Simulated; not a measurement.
```
1T-PdS2 monolayer in a perpendicular field
1.0
     3.47750    0.00000    0.00000
    -1.73875    3.01160    0.00000
     0.00000    0.00000   20.44758
S Pd
2 1
Direct
  0.66667 0.33333 0.44015
  0.33333 0.66667 0.55985
  0.00000 0.00000 0.50000
# method: plane-wave DFT, LDA, built-in PAW (and 4 further levels or steps)
# program: unnamed code
# settings of one run: cutoff 420 eV, 18×18×1 k-mesh, smearing width 0.02585 eV, 1 layers, stack 1T-PdS2 monolayer, PAW set soft 2
# cost: 13 runs, 3.6 min in all on 2 threads of Intel Xeon 6975P-C (Granite Rapids), shared host (the runs of this entry)
# notes: The program’s warnings: xc potential rough in thin density. Semilocal functionals give gaps that are too small, and excitons are not included. The field series itself is without spin-orbit coupling.
# gap without field: 1.24 eV
# ionisation energy, upper face: 6.48 eV
# electron affinity, upper face: 5.24 eV
# equivalent conductor thickness, atoms held: 4.51 Å
# equivalent conductor thickness, atoms relaxed: 4.51 Å
```

[Logs are printed without paths, hosts, clocks, repeated set-up lines and the standing remarks that a program may print on its own settings, such as how far it seeks lower states.]

[Hosts, paths, dates, database ids (printed as entryN), source tags and the programs' standing remarks are cut or masked in the printed files.]

[Maps of the electrostatic potential energy from the program leave out the sawtooth potential of an applied field or a dipole correction, so their vacuum need not be flat; planar profiles and work functions include it.]
